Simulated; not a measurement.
# Amorphous Ga2O3: valence band and core levels, part 6 of 7

Aim: make a small model of amorphous Ga2O3 and see how disorder spreads its core levels and valence spectrum.

DFT, PBE, plane-wave PAW, scalar-relativistic; PAW set soft_1.

So far. Step 5 (Dynamics at 300 K): Beyond half the shortest lattice vector, 3.9 Å, g(r) counts periodic images.

**7. Valence states**

The base run gives the projected DOS, from which the spectra are built.

File input.yaml:

```yaml
crystal:
  lattice:
    - [7.7740536044, 0.0, 0.0]
    - [0.0, 7.7740536044, 0.0]
    - [0.0, 0.0, 7.7740536044]
  atoms:
    - { symbol: Ga, position: [0.8243783459, 1.0738808234, 0.7671194692] }
    - { symbol: Ga, position: [0.178577888, 0.2601359577, 0.7111577394] }
    - { symbol: Ga, position: [0.0521364474, 0.9364245772, 1.040789174] }
    - { symbol: Ga, position: [0.5154712901, 0.4866535952, 0.2892988631] }
    - { symbol: Ga, position: [0.3979508028, 0.747125962, 0.6123470449] }
    - { symbol: Ga, position: [0.6832355961, 1.0652334931, 0.1548596927] }
    - { symbol: Ga, position: [0.2371952353, 0.5732301384, -0.0341616027] }
    - { symbol: Ga, position: [0.8142073173, 0.793674601, 0.401384095] }
    - { symbol: Ga, position: [0.6165111442, 0.4140704696, 0.7281791352] }
    - { symbol: Ga, position: [0.8539943107, 0.4184356783, 1.0321929429] }
    - { symbol: Ga, position: [-0.0107421733, 0.6681149858, 0.7038803906] }
    - { symbol: Ga, position: [0.6328382571, 0.7424884625, 0.9737960232] }
    - { symbol: Ga, position: [0.9070966389, 0.316149873, 0.427619839] }
    - { symbol: Ga, position: [0.3059448588, 0.0923272529, 0.3712658527] }
    - { symbol: Ga, position: [1.1233423179, 0.6248660598, 0.3167080719] }
    - { symbol: Ga, position: [0.3871981181, 1.1581540905, 0.009092426] }
    - { symbol: O, position: [0.0872159076, 0.4585760092, 0.7995108947] }
    - { symbol: O, position: [0.2095868481, 1.0820765189, 0.1499650485] }
    - { symbol: O, position: [0.5334649231, 0.5452053017, 0.5227527929] }
    - { symbol: O, position: [0.9005829205, 0.5590795841, 0.4553433201] }
    - { symbol: O, position: [0.8145884141, 0.9261814641, 0.9830068724] }
    - { symbol: O, position: [0.3783995288, 0.980939337, 0.5639626024] }
    - { symbol: O, position: [1.012988631, 0.8346963197, 0.2661767104] }
    - { symbol: O, position: [0.50849075, -0.0401885161, -0.0052130594] }
    - { symbol: O, position: [0.6296660031, 0.8976615916, 0.3138278956] }
    - { symbol: O, position: [0.7792512763, 0.5820752792, 0.8298929339] }
    - { symbol: O, position: [0.4500118943, 0.643191518, -0.166127101] }
    - { symbol: O, position: [1.0536363033, 0.1068058044, 0.8387128714] }
    - { symbol: O, position: [0.3411217985, 0.6185292628, 0.1929191455] }
    - { symbol: O, position: [0.6883813948, 0.5719034945, 0.1468037538] }
    - { symbol: O, position: [-0.1469203838, 0.8672613959, 0.6285233093] }
    - { symbol: O, position: [0.1419955576, 0.2501481658, 0.4756393758] }
    - { symbol: O, position: [0.1278140473, 0.7718761122, 0.8892739204] }
    - { symbol: O, position: [0.7545444188, 1.2424384261, 0.5963039831] }
    - { symbol: O, position: [0.3923176267, 0.2963714203, 0.8173233082] }
    - { symbol: O, position: [0.0640922443, 0.4783926878, 0.1291920992] }
    - { symbol: O, position: [0.7100029423, 1.2557980964, -0.0828770474] }
    - { symbol: O, position: [0.1885780499, 0.6670349513, 0.5434199531] }
    - { symbol: O, position: [0.8449216641, 0.2315432921, 0.218298977] }
    - { symbol: O, position: [0.4763816278, 0.2449671348, 0.2402797776] }
kpoints:
  mp_grid: { grid: [2, 2, 2] }
scf:
  occupations: { method: fermi_dirac, width: 0.03 }
  n_extra_bands: 28
hamiltonian:
  xc: pbe
  pseudopotentials: { kind: paw, paw: { folder: soft_1 } }
output:
  forces: true
  stress: true
  dos:
    projected:
      site_lists:
        Ga: [0, 1, 2, 3, 4, 5, 6, 7, 8, 9, 10, 11, 12, 13, 14, 15]
        O: [16, 17, 18, 19, 20, 21, 22, 23, 24, 25, 26, 27, 28, 29, 30, 31, 32, 33, 34, 35, 36, 37, 38, 39]
    de: 0.05
    e_range: [-30, 12]
    method: { smearing: { sigma: 0.15, scheme: gaussian } }
  write_density: true
  write_potential: true
  elf: true
  volumetric_format: npy
```

Started as:

```bash
$ dft run input.yaml --threads 8 --pin off --max-ram 23552MiB --backend cpu --events-out ev --progress --plain --runs-dir out
```

Numbers of over 12 decimals in the logs are rounded to 6 here.

What it wrote:

```text
[...]
Crystal: 40 atoms, lattice volume = 469.832 Å³
Basis set: ecut = 420 eV, 9093 PW (Γ), exchange–correlation on 108×108×108 points (8 copies of the dense FFT grid, shifted against one another)
Bands: 204, of which v1, the nominal top of the filled ones, is band 176 counted from 1 (175 counted from 0)
Symmetry: 1 space group operations
[...]
k-points: 8
[...]
SCF iter   1: F=—  HF=-74164.255837 eV  |F-HF|=—  |Δ(HF+E_count)|=         —  Δρ=1.14e-1  dr2=3.15e1  ethr=3.10e-3  ⟨swp⟩=5.8  Hψ=5059  notcnv=0  defer=108
[...]
SCF iter  13: F=-74153.771313 eV  HF=-74153.771313 eV  |F-HF|=4.16e-9  |Δ(HF+E_count)|=   5.17e-8  Δρ=1.83e-6  dr2=1.69e-8  ethr=2.84e-11  ⟨swp⟩=14.2  Hψ=11849  notcnv=0
SCF 1 converged in 13 iterations: F = -74153.771313 eV  dr2 = 1.69e-8
[...]
SCF converged after 13 iterations
Free energy (F): -74153.771313 eV
[...]
Internal energy: -74153.771313 eV  (E = F + TS)
E sigma→0 (E₀):  -74153.771313 eV
Fermi energy:    7.599602 eV
[...]
--- Forces (eV/Å), atoms counted from 1 ---
  atom   1  Ga     0.01677363     0.00430822    -0.00515851
  atom   2  Ga     0.00413579    -0.01128452     0.00431891
  atom   3  Ga     0.00066129    -0.00216614    -0.00514093
  atom   4  Ga     0.00372438     0.00723912    -0.00132979
  atom   5  Ga    -0.00393078    -0.01165673    -0.00003372
  atom   6  Ga     0.00794008     0.01685878    -0.01178572
  atom   7  Ga    -0.00348326    -0.00119878    -0.01621244
  atom   8  Ga     0.02885168    -0.00278517     0.01595586
  atom   9  Ga     0.00376226     0.00142810     0.00308118
  atom  10  Ga     0.00032353    -0.00941326    -0.00607557
  atom  11  Ga    -0.00882036     0.00428929     0.00216822
  atom  12  Ga     0.00577206    -0.00120465    -0.02835184
  atom  13  Ga     0.00819458     0.00033907     0.01682068
  atom  14  Ga    -0.00338613    -0.00375553     0.00652251
  atom  15  Ga    -0.00396307     0.00223404     0.00448825
  atom  16  Ga    -0.01164906     0.02502830    -0.01260822
  atom  17  O     -0.00614221     0.00286576     0.00154488
  atom  18  O     -0.00585147     0.00585603     0.01304588
  atom  19  O     -0.00118666     0.00152053     0.00186681
  atom  20  O     -0.00390986    -0.00789010    -0.00123142
  atom  21  O      0.00375039    -0.00232708    -0.00102431
  atom  22  O     -0.00786962     0.00453937    -0.00111485
  atom  23  O     -0.00429367     0.00096864    -0.00172785
  atom  24  O      0.00374611    -0.00602805     0.01084208
  atom  25  O     -0.01143296     0.01516045     0.00543145
  atom  26  O     -0.00099129    -0.00309722     0.00610761
  atom  27  O      0.00050260    -0.00546394    -0.00844750
  atom  28  O     -0.00398213     0.00075490     0.00008725
  atom  29  O      0.00673536    -0.00772794     0.00062015
  atom  30  O     -0.00694391     0.00276466     0.00737244
  atom  31  O     -0.00688084    -0.00097922     0.00380890
  atom  32  O     -0.00520561     0.00354344    -0.00759245
  atom  33  O     -0.01117367    -0.00799707     0.00982499
  atom  34  O      0.00231537     0.00244752    -0.00948817
  atom  35  O      0.00215631     0.00270719     0.00766126
  atom  36  O      0.00049249     0.00095509     0.00216832
  atom  37  O     -0.01890879    -0.01695491     0.00796551
  atom  38  O      0.00776402     0.00185422    -0.00306939
  atom  39  O      0.00384118    -0.00424768    -0.00766547
  atom  40  O      0.01854949    -0.00147678    -0.00364209
  max |Σ_I F_I| component: 1.28e-5 eV/Å
--- Stress (GPa, compression-positive) ---
        6.640004       0.393405       1.548945
        0.393405      -1.262282      -0.170029
        1.548945      -0.170029       0.170142
  P = ⅓ Tr σ = 1.8493 GPa (18.493 kbar)
--- Band table (eV; the first three rows and the last of 8) ---
  k-point 0: bands = [... 172 lower, 6.4974, 6.6256, 6.7411, 6.8859, 8.2597, 11.3666, 11.4660, 11.5381, ... 24 higher]
  k-point 1: bands = [... 172 lower, 6.5295, 6.5719, 6.7712, 6.8319, 9.7789, 9.8933, 11.3852, 11.6738, ... 24 higher]
  k-point 2: bands = [... 172 lower, 6.4191, 6.5689, 6.7309, 6.8870, 9.6482, 9.9781, 11.4204, 11.7037, ... 24 higher]
  k-point 7: bands = [... 172 lower, 6.4064, 6.5214, 6.7174, 6.8603, 10.5478, 10.9384, 11.0912, 11.2605, ... 24 higher]
```

Wall time 12 s (8 threads of Intel Xeon 6975P-C (Granite Rapids), shared host); peak memory 3.5 GiB; 89 s of CPU time.

A gap read on the k-mesh alone can miss the band edges.

This step gave:

```yaml
pressure: 1.849 GPa
gap_on_the_k_mesh: 1.355 eV
zero_of_energy: valence-band maximum
share_of_occupied_states_in_no_projected_shell: 0.0024 of the occupied states in the window
```

The DOS has structure finer than the step of the table below, so its rows give means over 1 eV, whole bins alone (the curve runs from -20.9 to 8.32 eV). Peaks (eV: height): total -17.3: 40.7, -13.0: 153, -0.8: 36.3; O 2p -5.9: 10.1, -0.8: 34.6; Ga 3d -13.0: 149; Ga 4p -17.9: 4.58, -17.4: 4.77, 7.5: 6.55, 8.2: 8.62; Ga 4s -6.8: 3.99, -5.9: 4.11, 5.7: 5.25, 8.2: 2.09.

Table of DOS by E, zero at the valence-band maximum; means over each step; values in states/eV/cell:

| E (eV) | total | O 2p | Ga 3d | Ga 4p | Ga 4s | O 2s |
| --- | --- | --- | --- | --- | --- | --- |
| -20 | 0 | 0 | 0 | 0 | 0 | 0 |
| -19 | 4.47 | 0.0284 | 0.158 | 0.677 | 0.683 | 2.91 |
| -18 | 22.5 | 0.116 | 1.77 | 3.53 | 1.30 | 15.7 |
| -17 | 21.0 | 0.107 | 2.78 | 2.47 | 0.438 | 15.2 |
| -16 | 0.00510 | 5.2e-5 | 7.7e-4 | 5.5e-4 | 1.5e-4 | 0.00357 |
| -15 | 0 | 0 | 0 | 0 | 0 | 0 |
| -14 | 17.6 | 0.284 | 17.2 | 0.0347 | 0.0200 | 0.0693 |
| -13 | 125 | 1.48 | 121 | 0.591 | 0.230 | 1.56 |
| -12 | 17.6 | 0.167 | 15.1 | 0.332 | 0.114 | 1.89 |
| -11 | 3.4e-4 | 0 | 2.8e-4 | 0 | 0 | 5.3e-5 |
| -10 | 0 | 0 | 0 | 0 | 0 | 0 |
| -9 | 0 | 0 | 0 | 0 | 0 | 0 |
| -8 | 0.0309 | 0.0186 | 5.4e-4 | 0.00143 | 0.00998 | 2.7e-4 |
| -7 | 7.39 | 4.51 | 0.125 | 0.339 | 2.23 | 0.165 |
| -6 | 13.7 | 8.58 | 0.228 | 0.763 | 3.55 | 0.526 |
| -5 | 12.3 | 8.46 | 0.188 | 1.69 | 1.46 | 0.471 |
| -4 | 19.4 | 14.5 | 0.276 | 3.15 | 0.839 | 0.529 |
| -3 | 23.0 | 18.7 | 0.326 | 2.93 | 0.473 | 0.451 |
| -2 | 26.6 | 23.5 | 0.354 | 1.95 | 0.238 | 0.401 |
| -1 | 32.7 | 30.8 | 0.386 | 0.775 | 0.126 | 0.256 |
| 0 | 8.94 | 8.61 | 0.0691 | 0.122 | 0.0183 | 0.0403 |
| 1 | 0.219 | 0.0128 | 3.6e-4 | 0.00858 | 0.135 | 0.0601 |
| 2 | 0.0871 | 0.0162 | 1.6e-4 | 0.0119 | 0.0383 | 0.0194 |
| 3 | 2.21 | 0.563 | 0.00430 | 0.392 | 0.795 | 0.423 |
| 4 | 3.87 | 1.05 | 0.00643 | 0.774 | 1.36 | 0.612 |
| 5 | 8.90 | 2.30 | 0.0130 | 1.95 | 3.46 | 0.937 |
| 6 | 12.5 | 3.14 | 0.0174 | 3.19 | 4.73 | 0.993 |
| 7 | 11.1 | 2.22 | 0.0135 | 4.85 | 2.71 | 0.773 |

This run's widths, added to any smearing of the DOS itself: Gaussian 0.35 eV, Lorentzian 0.2 eV plus 0.05 an eV of depth. Table of intensity by binding energy, zero at the valence-band maximum; values in % of the maximum within 13 eV:

| binding energy (eV) | 21.2 eV | 60 eV | 100 eV | 1486.7 eV | 5414.7 eV |
| --- | --- | --- | --- | --- | --- |
| -1 | 2.75 | 1.42 | 0.553 | 0.248 | 0.404 |
| 0 | 31.5 | 14.6 | 4.68 | 0.923 | 1.32 |
| 1 | 99.6 | 46.0 | 14.6 | 2.82 | 4.31 |
| 2 | 77.2 | 35.7 | 11.5 | 2.82 | 5.70 |
| 3 | 61.1 | 28.3 | 9.28 | 2.85 | 7.24 |
| 4 | 48.2 | 22.6 | 7.55 | 2.95 | 9.16 |
| 5 | 28.4 | 13.8 | 4.86 | 2.58 | 10.2 |
| 6 | 27.3 | 13.8 | 5.01 | 3.45 | 17.2 |
| 7 | 15.1 | 8.08 | 3.24 | 2.48 | 11.2 |
| 8 | 2.54 | 2.40 | 1.57 | 1.44 | 2.76 |
| 9 | 1.08 | 2.35 | 1.99 | 1.95 | 2.55 |
| 10 | 0.652 | 3.60 | 3.36 | 3.37 | 3.87 |
| 11 | 0.450 | 8.01 | 7.80 | 7.89 | 8.59 |
| 12 | - | 34.2 | 33.9 | 34.4 | 36.8 |
| 13 | - | 101 | 101 | 101 | 100 |
| 14 | - | 35.7 | 35.5 | 35.6 | 36.0 |
| 15 | - | 8.73 | 8.44 | 8.81 | 10.7 |
| 16 | - | 5.67 | 4.94 | 6.05 | 11.5 |
| 17 | - | 11.4 | 8.55 | 13.2 | 35.3 |
| 18 | - | 11.0 | 7.90 | 13.1 | 38.9 |
| 19 | - | 4.53 | 3.30 | 5.43 | 16.4 |
| 20 | - | 1.72 | 1.34 | 1.95 | 5.07 |

Maxima picked by a test of local sharpness, so broad peaks and shoulders can be missing; peaks within 0.45 eV of a curve's cut are left out. Valence peaks, by row:

| photon energy (eV) | binding energy (eV) | height (% of the maximum within 13 eV) | main shell | its share (%) |
| --- | --- | --- | --- | --- |
| 21.2 | 5.755 | 28.3 | O 2p | 98.53 |
| 21.2 | 0.9547 | 100 | O 2p | 99.65 |
| 60 | 17.4 | 13.28 | O 2s | 67.25 |
| 60 | 13.05 | 101.4 | Ga 3d | 97.45 |
| 60 | 5.755 | 14.2 | O 2p | 89.26 |
| 60 | 0.9547 | 46.17 | O 2p | 98.06 |
| 100 | 17.4 | 9.725 | O 2s | 56.59 |
| 100 | 13.05 | 101.4 | Ga 3d | 98.91 |
| 100 | 0.9547 | 14.66 | O 2p | 94.39 |
| 1487 | 17.45 | 15.59 | O 2s | 69.06 |
| 1487 | 13.05 | 101.3 | Ga 3d | 98.61 |
| 5415 | 17.5 | 44.09 | O 2s | 80.13 |
| 5415 | 13.05 | 101 | Ga 3d | 94.99 |
| 5415 | 5.955 | 17.3 | Ga 4s | 80.98 |

Shapes are the site's partial DOS without matrix elements, which overweights lines from ligand s bands. The intensity by emission energy less the core level's binding energy, zero at the valence-band maximum; read off at these points; 7 of 9 lines; values in % of the unpolarised maximum:

| emission energy less the core level's binding energy (eV) | Ga K-beta valence | Ga K-beta valence, E along x | Ga K-beta valence, E along y | Ga K-beta valence, E along z | Ga L3-N1 | O K | O K, E along x |
| --- | --- | --- | --- | --- | --- | --- | --- |
| -20.0 | 23.7 | 22.7 | 22.3 | 26.0 | 7.78 | 0.120 | 0.126 |
| -19.0 | 45.1 | 43.2 | 42.5 | 49.7 | 20.5 | 0.223 | 0.251 |
| -18.0 | 67.4 | 64.4 | 64.5 | 73.3 | 28.4 | 0.400 | 0.446 |
| -17.8 | 68.9 | 65.7 | 66.3 | 74.6 | 27.2 | 0.421 | 0.467 |
| -17.7 | 69.0 | 65.8 | 66.7 | 74.6 | 26.4 | 0.429 | 0.476 |
| -17.0 | 59.8 | 56.4 | 59.5 | 63.5 | 17.5 | 0.410 | 0.473 |
| -16.0 | 34.5 | 32.4 | 34.9 | 36.3 | 7.34 | 0.293 | 0.308 |
| -15.0 | 20.7 | 19.6 | 20.7 | 21.7 | 4.29 | 0.432 | 0.424 |
| -14.0 | 17.3 | 16.6 | 17.2 | 17.9 | 4.59 | 1.49 | 1.43 |
| -13.0 | 18.6 | 18.1 | 18.5 | 19.2 | 7.06 | 3.38 | 3.27 |
| -12.0 | 16.1 | 15.8 | 16.3 | 16.3 | 5.96 | 1.27 | 1.25 |
| -11.0 | 11.4 | 11.2 | 11.5 | 11.4 | 4.07 | 0.620 | 0.603 |
| -10.0 | 9.76 | 9.69 | 9.81 | 9.77 | 4.69 | 0.671 | 0.646 |
| -9.0 | 10.9 | 10.9 | 10.9 | 10.9 | 7.81 | 1.02 | 0.970 |
| -8.0 | 15.6 | 15.6 | 15.6 | 15.6 | 19.8 | 2.42 | 2.25 |
| -7.0 | 26.8 | 27.1 | 26.5 | 26.9 | 69.3 | 14.8 | 13.9 |
| -6.0 | 44.5 | 46.1 | 43.4 | 44.0 | 99.7 | 26.9 | 26.1 |
| -5.0 | 71.5 | 74.5 | 70.6 | 69.5 | 62.3 | 28.3 | 27.9 |
| -4.0 | 96.8 | 99.1 | 98.7 | 92.6 | 37.3 | 47.1 | 41.9 |
| -3.6 | 99.9 | 101 | 104 | 95.0 | 31.6 | 52.7 | 47.5 |
| -3.5 | 100.0 | 101 | 104 | 95.0 | 30.1 | 53.9 | 48.9 |
| -3.4 | 99.8 | 101 | 104 | 94.8 | 28.6 | 55.1 | 50.2 |
| -3.0 | 96.9 | 96.8 | 102 | 92.0 | 23.0 | 60.5 | 55.2 |
| -2.0 | 75.6 | 76.1 | 78.7 | 71.9 | 13.4 | 77.0 | 77.0 |
| -1.0 | 46.0 | 47.3 | 47.5 | 43.1 | 7.73 | 99.8 | 112 |
| 0.0 | 23.6 | 24.1 | 24.7 | 22.0 | 3.55 | 31.8 | 33.5 |
| 1.0 | 12.3 | 12.5 | 12.8 | 11.6 | 1.88 | 2.34 | 2.49 |

Sums over each group's atoms; left-over states aren't shared out by site. Site centres, by row:

| group | element | shell | occupied states | centre of occupied part (eV) | centre up to the window's top (eV) |
| --- | --- | --- | --- | --- | --- |
| Ga | Ga | 4s | 11.74 | -8.354 | -0.5036 |
| Ga | Ga | 4p | 19.35 | -8.891 | -1.515 |
| Ga | Ga | 3d | 159.8 | -13.04 | -13.03 |
| O | O | 2s | 40.21 | -16.25 | -14.03 |
| O | O | 2p | 119.9 | -2.889 | -2.136 |

The broadened DOS, unweighted empty DOS by E, zero at the valence-band maximum; read off at these points:

| E (eV) | broadened DOS, unweighted empty DOS (states/eV/cell) |
| --- | --- |
| -0.93 | 0 |
| -0.73 | 0 |
| -0.43 | 0 |
| -0.23 | 0 |
| -0.03 | 0 |
| 0.27 | 1.4e-5 |
| 0.47 | 4.4e-4 |
| 0.67 | 0.00687 |
| 0.97 | 0.114 |
| 1.17 | 0.309 |
| 1.47 | 0.372 |
| 1.67 | 0.175 |
| 1.87 | 0.0454 |
| 2.17 | 0.112 |
| 2.37 | 0.452 |
| 2.57 | 1.10 |
| 2.87 | 2.07 |
| 3.07 | 2.33 |
| 3.27 | 2.63 |
| 3.57 | 3.30 |
| 3.77 | 3.44 |
| 3.97 | 3.72 |
| 4.27 | 4.62 |
| 4.47 | 5.93 |
| 4.67 | 7.54 |
| 4.97 | 9.00 |
| 5.17 | 9.44 |
| 5.37 | 10.3 |
| 5.67 | 12.3 |
| 5.87 | 12.8 |
| 6.17 | 12.2 |
| 6.37 | 11.9 |
| 6.57 | 11.6 |
| 6.87 | 10.9 |
| 7.07 | 10.9 |
| 7.27 | 11.1 |
| 7.57 | 10.6 |
| 7.77 | 10.5 |

The spectra weight each projected shell by its atomic cross section (Dirac–Hartree–Slater) and angular factor, for unpolarised light with the analyser at 54.7° from the beam. Broadening, on top of any smearing of the DOS itself: a Gaussian of 0.35 eV and a Lorentzian of 0.2 eV plus 0.05 times the binding energy (full widths), Fermi edge at 300 K. Curves are cut 10 eV under the photon energy, above any shell that the free atom's threshold puts out of reach, or at the lower edge of the window: 11.2 eV at 21.2 eV, 20.9 eV at 60 eV, 20.9 eV at 100 eV, 20.9 eV at 1486.7 eV and 20.9 eV at 5414.7 eV. Dipole terms alone, which is rough above 3 keV; no background, satellites or final-state effects.

How the area divides among the shells (%):

| shell | 21.2 eV | 60 eV | 100 eV | 1486.7 eV | 5414.7 eV |
| --- | --- | --- | --- | --- | --- |
| Ga 4s | 0.0 | 0.3 | 0.3 | 2.3 | 14.0 |
| Ga 4p | 1.3 | 0.1 | 0.1 | 1.4 | 3.7 |
| Ga 3d | 0.0 | 49.3 | 73.9 | 80.8 | 52.3 |
| O 2s | 0.0 | 6.6 | 6.0 | 12.8 | 28.4 |
| O 2p | 98.7 | 43.7 | 19.7 | 2.6 | 1.6 |

The largest force component on a free atom is 0.029 eV/Å, so the atoms are at rest for these settings too.

[end of part 6 of 7]

[Logs are printed without paths, hosts, clocks, repeated set-up lines and the standing remarks that a program may print on its own settings, such as how far it seeks lower states.]

[Hosts, paths, dates, database ids (printed as entryN), source tags and the programs' standing remarks are cut or masked in the printed files.]

[Maps of the electrostatic potential energy from the program leave out the sawtooth potential of an applied field or a dipole correction, so their vacuum need not be flat; work functions include it.]
